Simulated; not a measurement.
# Ta/BP/Ta: the effect of an inserted layer

What does a monolayer at the interface do to tunnelling in Ta/BP/Ta? Both electrodes are Ta bcc(001); the barrier is BP zinc blende(001) (B and B faces). In the first transport cell, after relaxation, the nearest pair of electrode and barrier is Ta–B at 2.46 Å, at a slant, at the lower face and Ta–B at 2.46 Å, at a slant, at the upper one. Added layers are forced onto the same net, whatever their own spacing. All share a net of side 3.31 Å, which strains the lower electrode by +0.0 % and the barrier by +2.9 %, against typed lattice constants near PBE's. The first steps treat the bulk electrodes alone.

Calculated with an electronic-structure code; PBE DFT, plane waves, PAW files, in the first sound run; inputs show where later runs differ.

## (1) The starting structure

It takes space group Im-3m (No. 229, cubic). The conventional cell has a = 3.310 Å, b = 3.310 Å, c = 3.310 Å, α = 90.00°, β = 90.00°, γ = 90.00°. Nearest to Ta lie 8 Ta at 2.87 Å.

## (2) Layer spacing of the electrode

The electrode is held to the junction's net and relaxed along the normal; its spacing is used for the ideal lead layers.

File input.yaml:

```yaml
crystal:
  lattice:
    - [3.31, 0.0, 0.0]
    - [0.0, 3.31, 0.0]
    - [0.0, 0.0, 3.31]
  atoms:
    - { symbol: Ta, position: [0.0, 0.0, 0.0] }
    - { symbol: Ta, position: [0.5, 0.5, 0.5] }
kpoints:
  mp_grid: { grid: [10, 10, 9] }
scf:
  occupations: { method: fermi_dirac, width: 0.1 }
  max_iter: 150
hamiltonian:
  xc: pbe
relax:
  f_tol: 0.01
  max_steps: 40
  cell: { fix: [a, b, angles] }
```

On the command line:

```console
> dft run input.yaml --threads 4 --pin off --max-ram 12288MiB --backend cpu --events-out ev --progress --plain --runs-dir out
```

Numbers of over 12 decimals in the logs are rounded to 6 here.

The log of the run:

```text
Warning: crystal.symmetry: narrowed to the stabiliser of the fixed cell quantities (relax.cell.fix) — unitary ops 96 → 32. The narrowing is safe, since a smaller group never makes results wrong: the run goes on under it, on as many k-points as the starting group would need, or more. Excluded: 64 operations that would move a fixed cell quantity at a test strain (relax.cell.fix fixes a, b, alpha, beta, gamma). The cell can leave their symmetry as it relaxes.
Engine: dft, x86_64-unknown-linux-gnu
Pseudopotentials: kind: paw
Pseudopotential: Ta, paw, valence charge 13, recommended cutoff 420 eV (normal), Ta.paw
Functional definition: PBE
  parameter kappa = 0.804
  parameter beta = 0.066725
  exchange = pbe_x(kappa = kappa, mu = beta*pi^2/3)
  correlation = pbe_c(beta = beta)
Crystal: 2 atoms, lattice volume = 36.265 Å³
Basis set: ecut = 420 eV, 739 PW (Γ), exchange–correlation on 48×48×48 points (8 copies of the dense FFT grid, shifted against one another)
Bands: 17, of which v1, the nominal top of the filled ones, is band 13 counted from 1 (12 counted from 0)
Symmetry: 32 space group operations
k-points: 105 of 900
Non-local potential: Ta, projectors of the file, l = 0: 3, l = 1: 2, l = 2: 2, l = 3: 1
PAW form: soft (Blöchl's): semilocal exchange-correlation on the pseudo side does not see the compensation charge
PAW one-centre angular grid: Ta, 590 points (default); XC on 64 Gauss nodes
Initial density: superposition of atomic densities (neutral atoms: chi_scale 0, normalization atom), corrected by the library's trained network
Initial wavefunctions: pseudopotential atomic-orbital guess
Functional: x = pbe(κ = 0.804, μ = 0.219515), c = pbe(β = 0.066725)
SCF iter   1: F=—  HF=-19864.539422 eV  |F-HF|=—  |Δ(HF+E_count)|=         —  Δρ=2.16e-3  dr2=5.04e-4  ethr=1.77e-3  ⟨swp⟩=5.0  Hψ=7775  notcnv=0
preconditioner: auto → none  [metal: Δε(μ)=0.011 eV  Ē_g=4.943 eV  σ=0.100 eV  W_gap=0.03  n_scr=6 (ndim 8)  ℏωp=19.5 eV  f_vac=0.000  D(μ)=2.82/eV (n_scr^D=26)  sad-step TF]
SCF iter   2: F=—  HF=-19864.539977 eV  |F-HF|=—  |Δ(HF+E_count)|=   5.55e-4  Δρ=1.24e-3  dr2=2.12e-4  ethr=1.94e-6  ⟨swp⟩=2.6  Hψ=4080  notcnv=0
SCF iter   3: F=—  HF=-19864.540160 eV  |F-HF|=—  |Δ(HF+E_count)|=   1.83e-4  Δρ=4.19e-4  dr2=4.21e-5  ethr=8.14e-7  ⟨swp⟩=2.6  Hψ=3145  notcnv=0
SCF iter   4: F=—  HF=-19864.540140 eV  |F-HF|=—  |Δ(HF+E_count)|=   1.98e-5  Δρ=1.78e-4  dr2=5.46e-6  ethr=1.62e-7  ⟨swp⟩=3.0  Hψ=3226  notcnv=0
SCF iter   5: F=—  HF=-19864.540138 eV  |F-HF|=—  |Δ(HF+E_count)|=   1.95e-6  Δρ=3.82e-5  dr2=1.70e-7  ethr=2.10e-8  ⟨swp⟩=2.1  Hψ=2949  notcnv=0
SCF iter   6: F=-19864.540138 eV  HF=-19864.540138 eV  |F-HF|=1.82e-10  |Δ(HF+E_count)|=  8.26e-10  Δρ=1.25e-6  dr2=2.61e-10  ethr=3.85e-10  ⟨swp⟩=4.0  Hψ=5664  notcnv=0
SCF 1 converged in 6 iterations: F = -19864.540138 eV  dr2 = 2.61e-10
  greatest PAW one-centre occupation: 0.999 electrons in one spin orbital (limit 2), on the Ta atom at site 1 (counted from 0), in its partial waves of l = 0
relax step   1: F+E_penalty+E_count = -19864.54013848 eV  Δ(F+E_penalty+E_count) = +0.000e0 eV  max|allowed force component| = 7.568e-30 eV/Å  Δτ_max = 0.0000 Å  P = +2.045 GPa  Ω = 36.265 Å³  fix = [a, b, alpha, beta, gamma]  reactions: a +2.009, b +2.009 GPa  (6 SCF iters, dr2 threshold 1.00e-7 eV, accepted)
Crystal: 2 atoms, lattice volume = 37.144 Å³
Initial density: handed on by an earlier stage of this run
Initial wavefunctions: those handed on with the density
iter 1 solved again at ethr=3.01e-6 eV; its pass at ethr=3.10e-3 eV (dr2=7.83e-4 eV) is discarded
SCF iter   1: F=—  HF=-19864.533936 eV  |F-HF|=—  |Δ(HF+E_count)|=         —  Δρ=2.09e-3  dr2=7.29e-4  ethr=3.01e-6  ⟨swp⟩=1.9  Hψ=12168  notcnv=0
preconditioner: auto → none  [metal: Δε(μ)=0.018 eV  Ē_g=4.826 eV  σ=0.100 eV  W_gap=0.04  n_scr=6 (ndim 8)  ℏωp=19.3 eV  f_vac=0.000  D(μ)=2.84/eV (n_scr^D=28)]
SCF iter   2: F=—  HF=-19864.533953 eV  |F-HF|=—  |Δ(HF+E_count)|=   1.70e-5  Δρ=1.01e-3  dr2=1.50e-4  ethr=2.80e-6  ⟨swp⟩=1.0  Hψ=1785  notcnv=0
SCF iter   3: F=—  HF=-19864.533996 eV  |F-HF|=—  |Δ(HF+E_count)|=   4.30e-5  Δρ=9.34e-5  dr2=1.90e-6  ethr=5.78e-7  ⟨swp⟩=1.0  Hψ=1785  notcnv=0
iter 4 did not close the SCF: its close was put off for the readings that it lacked (scf_convergence_deferred on its scf_iter line)
SCF iter   4: F=-19864.533996 eV  HF=-19864.533996 eV  |F-HF|=2.15e-9  |Δ(HF+E_count)|=   8.91e-8  Δρ=7.96e-6  dr2=1.02e-8  ethr=7.31e-9  ⟨swp⟩=2.0  Hψ=2878  notcnv=0
iter 5 did not close the SCF: its close was put off for the readings that it lacked (scf_convergence_deferred on its scf_iter line)
SCF iter   5: F=-19864.533996 eV  HF=-19864.533996 eV  |F-HF|=2.87e-10  |Δ(HF+E_count)|=   2.46e-9  Δρ=2.25e-6  dr2=4.12e-10  ethr=3.94e-11  ⟨swp⟩=2.0  Hψ=3069  notcnv=0
SCF iter   6: F=-19864.533996 eV  HF=-19864.533996 eV  |F-HF|=1.09e-11  |Δ(HF+E_count)|=  3.53e-10  Δρ=1.79e-7  dr2=6.08e-12  ethr=1.58e-12  ⟨swp⟩=1.0  Hψ=5339  notcnv=0
SCF 2 converged in 6 iterations: F = -19864.533996 eV  dr2 = 6.08e-12
relax step   2: F+E_penalty+E_count = -19864.53399558 eV  Δ(F+E_penalty+E_count) = +6.143e-3 eV  max|allowed force component| = 2.441e-30 eV/Å  Δτ_max = 0.0000 Å  P = -2.551 GPa  Ω = 37.144 Å³  energy of the carried Pulay correction = -3.056e-4 eV  fix = [a, b, alpha, beta, gamma]  (6 SCF iters, dr2 threshold 2.00e-7 eV, rejected (line search))
Crystal: 2 atoms, lattice volume = 36.565 Å³
iter 1 solved again at ethr=1.12e-6 eV; its pass at ethr=3.10e-3 eV (dr2=2.91e-4 eV) is discarded
SCF iter   1: F=—  HF=-19864.541867 eV  |F-HF|=—  |Δ(HF+E_count)|=         —  Δρ=1.37e-3  dr2=2.99e-4  ethr=1.12e-6  ⟨swp⟩=2.1  Hψ=12004  notcnv=0
preconditioner: auto → none  [metal: Δε(μ)=0.035 eV  Ē_g=4.909 eV  σ=0.100 eV  W_gap=0.09  n_scr=6 (ndim 8)  ℏωp=19.4 eV  f_vac=0.000  D(μ)=2.82/eV (n_scr^D=26)]
SCF iter   2: F=—  HF=-19864.541877 eV  |F-HF|=—  |Δ(HF+E_count)|=   1.00e-5  Δρ=6.63e-4  dr2=6.24e-5  ethr=1.12e-6  ⟨swp⟩=1.0  Hψ=1785  notcnv=0
SCF iter   3: F=—  HF=-19864.541895 eV  |F-HF|=—  |Δ(HF+E_count)|=   1.80e-5  Δρ=5.45e-5  dr2=5.73e-7  ethr=2.40e-7  ⟨swp⟩=1.0  Hψ=1785  notcnv=0
SCF iter   4: F=—  HF=-19864.541897 eV  |F-HF|=—  |Δ(HF+E_count)|=   1.31e-6  Δρ=5.52e-6  dr2=4.91e-9  ethr=2.20e-9  ⟨swp⟩=2.3  Hψ=2992  notcnv=0
SCF iter   5: F=—  HF=-19864.541897 eV  |F-HF|=—  |Δ(HF+E_count)|=  7.28e-12  Δρ=1.48e-6  dr2=1.58e-10  ethr=1.89e-11  ⟨swp⟩=2.0  Hψ=3089  notcnv=0
SCF iter   6: F=-19864.541897 eV  HF=-19864.541897 eV  |F-HF|=7.28e-12  |Δ(HF+E_count)|=  1.49e-10  Δρ=1.02e-7  dr2=2.13e-12  ethr=1.00e-12  ⟨swp⟩=5.9  Hψ=7913  notcnv=0
SCF 3 converged in 6 iterations: F = -19864.541897 eV  dr2 = 2.13e-12
relax step   3: F+E_penalty+E_count = -19864.54189669 eV  Δ(F+E_penalty+E_count) = -1.758e-3 eV  max|allowed force component| = 7.396e-31 eV/Å  Δτ_max = 0.0000 Å  P = +0.410 GPa  Ω = 36.565 Å³  energy of the carried Pulay correction = -1.053e-4 eV  fix = [a, b, alpha, beta, gamma]  reactions: a +0.672, b +0.672 GPa  (6 SCF iters, accepted)
[...]
relax step   4: F+E_penalty+E_count = -19864.54190757 eV  Δ(F+E_penalty+E_count) = -1.088e-5 eV  max|allowed force component| = 6.114e-30 eV/Å  Δτ_max = 0.0000 Å  P = +0.492 GPa  Ω = 36.550 Å³  energy of the carried Pulay correction = -9.999e-5 eV  fix = [a, b, alpha, beta, gamma]  reactions: a +0.739, b +0.739 GPa  (7 SCF iters, dr2 threshold 3.22e-8 eV, accepted)
Initial wavefunctions: pseudopotential atomic-orbital guess (no wavefunctions were taken with the density)
iter 1 solved again at ethr=9.06e-8 eV; its pass at ethr=3.10e-3 eV (dr2=2.35e-5 eV) is discarded
SCF iter   1: F=—  HF=-19864.542015 eV  |F-HF|=—  |Δ(HF+E_count)|=         —  Δρ=1.91e-5  dr2=1.38e-8  ethr=9.06e-8  ⟨swp⟩=3.0  Hψ=12275  notcnv=0
SCF iter   2: F=—  HF=-19864.542020 eV  |F-HF|=—  |Δ(HF+E_count)|=   5.29e-6  Δρ=9.51e-6  dr2=3.20e-9  ethr=5.33e-11  ⟨swp⟩=2.2  Hψ=3206  notcnv=0
SCF iter   3: F=—  HF=-19864.542020 eV  |F-HF|=—  |Δ(HF+E_count)|=   5.53e-9  Δρ=3.99e-7  dr2=2.42e-11  ethr=1.23e-11  ⟨swp⟩=2.3  Hψ=2927  notcnv=0
iter 4 did not close the SCF: its close was put off for the readings that it lacked (scf_convergence_deferred on its scf_iter line)
SCF iter   4: F=-19864.542020 eV  HF=-19864.542020 eV  |F-HF|=3.64e-12  |Δ(HF+E_count)|=  1.09e-11  Δρ=9.74e-8  dr2=8.64e-13  ethr=1.00e-12  ⟨swp⟩=1.0  Hψ=1785  notcnv=0
iter 5 did not close the SCF: its close was put off for the readings that it lacked (scf_convergence_deferred on its scf_iter line)
SCF iter   5: F=-19864.542020 eV  HF=-19864.542020 eV  |F-HF|=7.28e-12  |Δ(HF+E_count)|=  1.46e-11  Δρ=1.18e-8  dr2=2.78e-14  ethr=1.00e-12  ⟨swp⟩=1.0  Hψ=1785  notcnv=0
iter 6 did not close the SCF: its close was put off for the readings that it lacked (scf_convergence_deferred on its scf_iter line)
SCF iter   6: F=-19864.542020 eV  HF=-19864.542020 eV  |F-HF|=3.64e-12  |Δ(HF+E_count)|=  1.46e-11  Δρ=3.40e-9  dr2=2.11e-15  ethr=1.00e-12  ⟨swp⟩=1.0  Hψ=1785  notcnv=0
iter 7 did not close the SCF: its close was put off for the readings that it lacked (scf_convergence_deferred on its scf_iter line)
SCF iter   7: F=-19864.542020 eV  HF=-19864.542020 eV  |F-HF|=0.00e0  |Δ(HF+E_count)|=  3.64e-12  Δρ=7.85e-10  dr2=2.04e-16  ethr=1.00e-12  ⟨swp⟩=1.0  Hψ=1785  notcnv=0
SCF iter   8: F=-19864.542020 eV  HF=-19864.542020 eV  |F-HF|=0.00e0  |Δ(HF+E_count)|=  3.64e-12  Δρ=1.69e-10  dr2=6.50e-18  ethr=1.00e-12  ⟨swp⟩=2.0  Hψ=4429  notcnv=0
SCF 5 converged in 8 iterations: F = -19864.542020 eV  dr2 = 6.50e-18
relax step   5: F+E_penalty+E_count = -19864.54201996 eV  Δ(F+E_penalty+E_count) = -1.124e-4 eV  max|allowed force component| = 4.117e-30 eV/Å  Δτ_max = 0.0000 Å  P = +0.495 GPa  Ω = 36.550 Å³  fix = [a, b, alpha, beta, gamma]  reactions: a +0.741, b +0.741 GPa  stress off target by 4.48e-3 GPa on what of the cell is left free  SCF on the basis re-selected at this cell (its energy is not comparable with the rows above)  (8 SCF iters)
basis re-selected at this cell: Δ(F+E_penalty+E_count) = -1.124e-4 eV, ΔP = +0.004 GPa vs the last step (what re-selecting the basis moved, of the pressure what is left beyond the Pulay correction that the steps carried, after the strain that the cell walked since its last selection, with what the two solves' SCF thresholds leave and, on support functions, any second-order correction that the steps lacked; it is no m [...]
SCF converged after 8 iterations
Free energy (F): -19864.542020 eV
Harris-Foulkes:  -19864.542020 eV  (|F-HF|=0.00e0)
Internal energy: -19864.450178 eV  (E = F + TS)
E sigma→0 (E₀):  -19864.496099 eV
Entropy (-TS):   -0.091842 eV (-45.921 meV/atom)
Fermi energy:    18.347391 eV
--- Per-component energies (eV) ---
  E_band       = -214.879551
  E_kinetic    = 731.327332
  E_local      = -1111.436647  (includes V_loc(G=0)·N_el)
  E_nonlocal   = 29.427832
  E_hartree    = 384.745831
  E_xc         = -436.711487
  E_vxc        = -407.817549  (∫ρ·V_xc dr)
  E_paw        = -16793.194325  (= ΣΔE_a)
  E_vpaw       = -225.872447  (= ΣTr[D̂ρ^β])
  E_aug_tail   = 0.000266  (compensation charges beyond the density's cutoff)
  E_ewald      = -2668.608979
  E_smearing   = -0.091842  (= −TS)
  E_closure    = 0.000000  (closes the sum)
  Σ components = -19864.542020   (vs F -19864.542020, Δ=0.00e0)
--- Forces (eV/Å), atoms counted from 1 ---
  atom   1  Ta     0.00000000    -0.00000000     0.00000000
  atom   2  Ta     0.00000000     0.00000000     0.00000000
  max |Σ_I F_I| component: 1.54e-29 eV/Å
--- Stress (GPa, compression-positive) ---
        0.740911      -0.000000       0.000000
       -0.000000       0.740911      -0.000000
        0.000000      -0.000000       0.004480
  P = ⅓ Tr σ = 0.4954 GPa (4.954 kbar)
--- Relaxed structure (4 steps of the walk, 3 accepted, 1 SCFs on fresh bases) ---
  F+E_penalty+E_count = -19864.54201996 eV   max|allowed force component| = 4.117e-30 eV/Å   (the final SCF, on the basis selected at the relaxed cell)
  cell:  # Å, volume = 36.5501 Å³
    - [3.31, 0, 0.0]
    - [0, 3.31, 0.0]
    - [0.0, 0.0, 3.336054]
  atoms:
    - { symbol: Ta, position: [0.0, 0.0, 0.0] }
    - { symbol: Ta, position: [0.5, 0.5, 0.500000] }
```

It took 3.5 s on 4 threads of AMD EPYC 7R32 (Zen 2), shared host; peak memory 0.41 GiB.

The steps of the relaxation:

```
step  energy less that of the first step (eV)  largest force component (eV/Å)  pressure (GPa)  volume (Å³)
   1                                   0.0000                          0.0000            2.05        36.26
   2                                   0.0061                          0.0000           -2.55        37.14
   3                                  -0.0018                          0.0000            0.41        36.57
   4                                  -0.0018                          0.0000            0.49        36.55
  5*                                  -0.0019                          0.0000            0.50        36.55
```

Relaxation steps marked * repeat the geometry before them on a plane-wave basis chosen anew for their cell, so energy and pressure can jump there. Relaxation step 2 was tried and not accepted.

```
     cell as run  before  after  change
           a (Å)   3.310  3.310  +0.0 %
           b (Å)   3.310  3.310  +0.0 %
           c (Å)   3.310  3.336  +0.8 %
volume (Å³/atom)   18.13  18.28  +0.8 %
```

Final coordinates:

```xyz
2
Lattice="3.3100 0.0000 0.0000 0.0000 3.3100 0.0000 0.0000 0.0000 3.3361" Properties=species:S:1:pos:R:3 pbc="T T T"
Ta    0.0000    0.0000    0.0000
Ta    1.6550    1.6550    1.6680
```

This step gave:

| Item | Value |
| --- | --- |
| free energy | -19864.5420 eV |
| Fermi energy | 18.35 eV |
| pressure | 0.4954 GPa |

The cell grew by 0.8 % in volume.

(Continued in part 2 of 7.)

[Logs are printed without paths, hosts, clocks, repeated set-up lines and the standing remarks that a program may print on its own settings, such as how far it seeks lower states.]

[Hosts, paths, dates, database ids (printed as entryN), source tags and the programs' standing remarks are cut or masked in the printed files.]
